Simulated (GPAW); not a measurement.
# RuBr2 (1T monolayer): G0W0 with GPAW, start to end, part 2 of 2

Aim: the G0W0 gap of RuBr2 (1T monolayer) on LDA, step by step.

GPAW 26.7.0; LDA and many-body steps on it, plane waves. Known limits of the many-body steps: not at the basis limit; no spin polarisation; d states lean on the start; no spin-orbit coupling.

So far. Step 4 (Bands along the symmetry lines): The gap is 1.043 eV, +0.019 eV from the run before at this level. Step 5 (Empty states on the mesh, 9×9×1 mesh, 281 bands): On this mesh the gap is 1.024 eV.

## Step 6: Screening and self-energy, 9×9×1 mesh, 126 bands, screening to 48 eV

G0W0 replaces the xc potential by the self-energy, built once from these orbitals. Only a window of levels is corrected, while the sums run over the empty bands that the input names.

This step: G0W0 on LDA, plane waves, PAW.

run.py

```python
import json
import numpy as np
from gpaw.mpi import world
from gpaw.response.g0w0 import G0W0

gw = G0W0('full.gpw',
    filename='gw',
    kpts=[0, 3],
    bands=(13, 17),
    ecut=48,
    nbands=126,
    truncation='2D',
    integrate_gamma='sphere',
    q0_correction=True,
    frequencies={'type': 'nonlinear', 'domega0': 0.15, 'omega2': 15.0},
    eta=0.1,
    nblocksmax=True)
gw.calculate()
res = {mode: {k: v for k, v in r.items() if k != 'sigma_eskwn'}
       for mode, r in gw.all_results.items()}

if world.rank == 0:
    with open('result.json', 'w') as f:
        json.dump(res, f, default=lambda x: x.tolist())
```

Launch:

```bash
mpirun -n 8 gpaw python run.py
```

Numbers of over 12 decimals in the logs are rounded to 6 here.

The program printed:

```text
Using integrator: PointIntegrator
NonLinearFrequencyDescriptor(from 0.000 to 118.739 eV, 186 points)
Nonperiodic BCs:  [False False  True]
Using integrator: PointIntegrator
NonLinearFrequencyDescriptor(from 0.000 to 118.739 eV, 186 points)
Nonperiodic BCs:  [False False  True]
Applying analytical 2D correction to W:
    Evaluating Gamma point contribution to W on a 17x17x1 grid
  ___  _ _ _
 |   || | | |
 | | || | | |
 |__ ||_____|
 |___|

BZ k-points: Symmetries present (total): 12

  [... matrices ...]
81 k-points: 9 x 9 x 1 Monkhorst-Pack grid
12 k-points in the irreducible part of the Brillouin zone
       k-points in crystal coordinates                weights
   0:     0.00000000    0.00000000    0.00000000          1/81
   1:     0.11111111    0.00000000    0.00000000          6/81
   2:     0.22222222   -0.11111111    0.00000000          6/81
   3:     0.22222222    0.00000000    0.00000000          6/81
   4:     0.33333333   -0.11111111    0.00000000         12/81
   5:     0.33333333    0.00000000    0.00000000          6/81
   6:     0.33333333    0.33333333    0.00000000          2/81
   7:     0.44444444   -0.22222222    0.00000000          6/81
   8:     0.44444444   -0.11111111    0.00000000         12/81
   9:     0.44444444    0.00000000    0.00000000          6/81
          ...
  11:     0.44444444    0.44444444    0.00000000          6/81

Distributing spins, k-points and bands (1 x 2 x 4) over 1 process
Number of blocks: 8

Quasi particle states:
k-points (IBZ indices): [0, 3]
Band range: (13, 17)
  [... matrices ...]
Computational parameters:
Plane wave cut-off: 48 eV
Number of bands: 126
Coulomb cutoff: 2D
Broadening: 0.1 eV

fxc modes: GW
Kernel: RPA
Using full-frequency real axis integration
Summing all q:

Calculating screened Coulomb potential
2D Coulomb truncation
NonLinearFrequencyDescriptor(from 0.000 to 118.739 eV, 186 points)
Removing empty qpoint cache files...

Calculating chi0 body with:
    Ground state adapter containing:
    Number of spins: 1
    Number of kpoints: 81
    Number of irreducible kpoints: 12
    Number of completely occupied states: 15
    Number of partially occupied states: 15
    Occupied states memory: 6.40869140625 M / cpu

    Linear response parametrization:
    q_c: [0.0, 0.0, 0.0]
    Number of frequency points: 186
    Planewave cutoff: 48.0
    Number of bands: 126
    Number of planewaves: 125
    Broadening (eta): 0.1
    comm.size: 8
    kncomm.size: 1
    blockcomm.size: 8

    Memory estimate of potentially large arrays:
        chi0_wGG: 5.543232 M / cpu
Integrating chi0 body.

Symmetries of q_c:
    Direct symmetries (Uq -> q): 12
    Indirect symmetries (TUq -> q): 0
In total 12 allowed symmetries.

  [... matrices ...]
12 groups of equivalent kpoints. 85.185185% reduction.

Integral kind: spectral function
Integrating chi0 head and wings.

Symmetries of q_c:
    Direct symmetries (Uq -> q): 12
    Indirect symmetries (TUq -> q): 0
In total 12 allowed symmetries.

  [... matrices ...]
12 groups of equivalent kpoints. 85.185185% reduction.

Integral kind: spectral function wings

Calculating chi0 body with:
    Ground state adapter containing:
    Number of spins: 1
    Number of kpoints: 81
    Number of irreducible kpoints: 12
    Number of completely occupied states: 15
    Number of partially occupied states: 15
[... the further q-points ...]

Results:
f:      Occupation numbers
eps:     KS-eigenvalues [eV]
vxc:     KS vxc [eV]
exx:     Exact exchange [eV]
sigma:   Self-energies [eV]
dsigma:  Self-energy derivatives
Z:       Renormalization factors
qp:      QP-energies [eV]

k-point 0 (0): (0.000, 0.000, 0.000)                GW
band       f     eps     vxc     exx   sigma  dsigma       Z      qp
                                                                   GW
  13   1.000  -1.880 -22.181 -25.775   4.338  -0.670   0.599  -1.435
  14   1.000  -0.766 -21.840 -25.463   4.069  -0.505   0.664  -0.470
  15   0.000   1.522 -22.706 -17.470  -2.882  -0.542   0.649   3.048
  16   0.000   1.522 -22.706 -17.471  -2.881  -0.542   0.649   3.048

k-point 1 (3): (0.222, 0.000, 0.000)                GW
band       f     eps     vxc     exx   sigma  dsigma       Z      qp
                                                                   GW
  13   1.000  -1.095 -22.667 -26.304   4.204  -0.512   0.661  -0.721
  14   1.000  -0.526 -22.796 -26.376   4.087  -0.471   0.680  -0.181
  15   0.000   0.497 -20.920 -15.810  -2.802  -0.400   0.714   2.145
  16   0.000   1.198 -22.395 -16.880  -3.097  -0.484   0.674   2.827
```

Wall time 1.8 min (8 MPI ranks of Arm Neoverse V2, shared host); peak memory 3.4 GiB.

Numbers from this step:

* G0W0 gap on the points computed: 2.326 eV
* least direct G0W0 gap on the computed points: 2.326 eV
* Z at the valence top: 0.6799
* Z at the conduction bottom: 0.7143
* starting gap on the mesh: 1.024 eV
* k of the valence top: 0.2222, 0, 0
* k of the conduction bottom: 0.2222, 0, 0

The gap on the mesh goes from 1.02 eV to 2.33 eV, a correction of +1.30 eV.

Limits: finite bands, cutoff and mesh; no spin polarisation; d states lean on the start; no spin-orbit coupling. v1 is the top filled band, c1 the lowest empty one. Levels before and after the correction, in eV, zero at the valence-band top of each column:

```csv
,conduction bottom,valence top
Kohn-Sham,1.02,0.00
G0W0,2.33,0.00
```

```csv
,level,energy (eV)
Kohn-Sham,(0.222 0 0) v2,-0.569
Kohn-Sham,(0.222 0 0) v1,0.000
Kohn-Sham,(0.222 0 0) c1,1.024
Kohn-Sham,(0.222 0 0) c2,1.724
G0W0,(0.222 0 0) v2,-0.540
G0W0,(0.222 0 0) v1,0.000
G0W0,(0.222 0 0) c1,2.326
G0W0,(0.222 0 0) c2,3.008
```

## Step 7: Where the time went

Times are wall times on 8 MPI ranks of Arm Neoverse V2, shared host, good to a factor of about two.

```csv
step,time,share,memory (GiB)
relaxation,36 s,13 %,1.6
ground state,6.1 s,2 %,1.3
bands along the symmetry lines,8.6 s,3 %,1.4
empty states on the mesh,2.1 min,45 %,7.9
screening and self-energy,1.8 min,37 %,3.4
```

## Step 8: Summary of results

```json
{
 "LDA gap": "1.02 eV, direct",
 "G0W0 gap on the mesh": "2.33 eV",
 "GW settings": "9×9×1 mesh, 126 bands, screening to 48 eV, full frequency, Hilbert transform",
 "known limits": "not at the basis limit; no spin polarisation; d states lean on the start; no spin-orbit coupling"
}
```

G0W0 moves the gap on the mesh from 1.02 eV to 2.33 eV (+1.30 eV), with Z of 0.68 and 0.71 at the edges. Only 2 of the mesh's irreducible points were corrected, so a valley elsewhere could overtake. Bands and cutoff are finite, so the gap is not at the basis limit. The miss can reach some tenths of an eV and take either sign; the mesh is an error of its own. These stock PAW sets were not made for GW; the filled d or f shell of Br lies in the frozen core, which bears on start and correction. In the G0W0 run levels were corrected at 2 k points alone, so a gap called «on the mesh» is the least over those, and an edge elsewhere would be missed. The runs have no spin polarisation. For a closed low-spin shell that is the natural state; where a d or f shell is open it is a constraint, and the gap is then not the crystal's own. With d states at the gap, one-shot GW leans hard on its start. The many-body steps are scalar-relativistic: spin-orbit coupling is not in them.

[Paths, hosts, dates, memory and timing lines, banners, echoed tables and standing remarks are left out of the program output.]

[Logs are printed without paths, hosts, clocks, repeated set-up lines and the standing remarks that a program may print on its own settings, such as how far it seeks lower states.]

[Runs of the session that timed out or met a known fault of the program may be left out.]

[Hosts, paths, dates, database ids (printed as entryN), source tags and the programs' standing remarks are cut or masked in the printed files.]
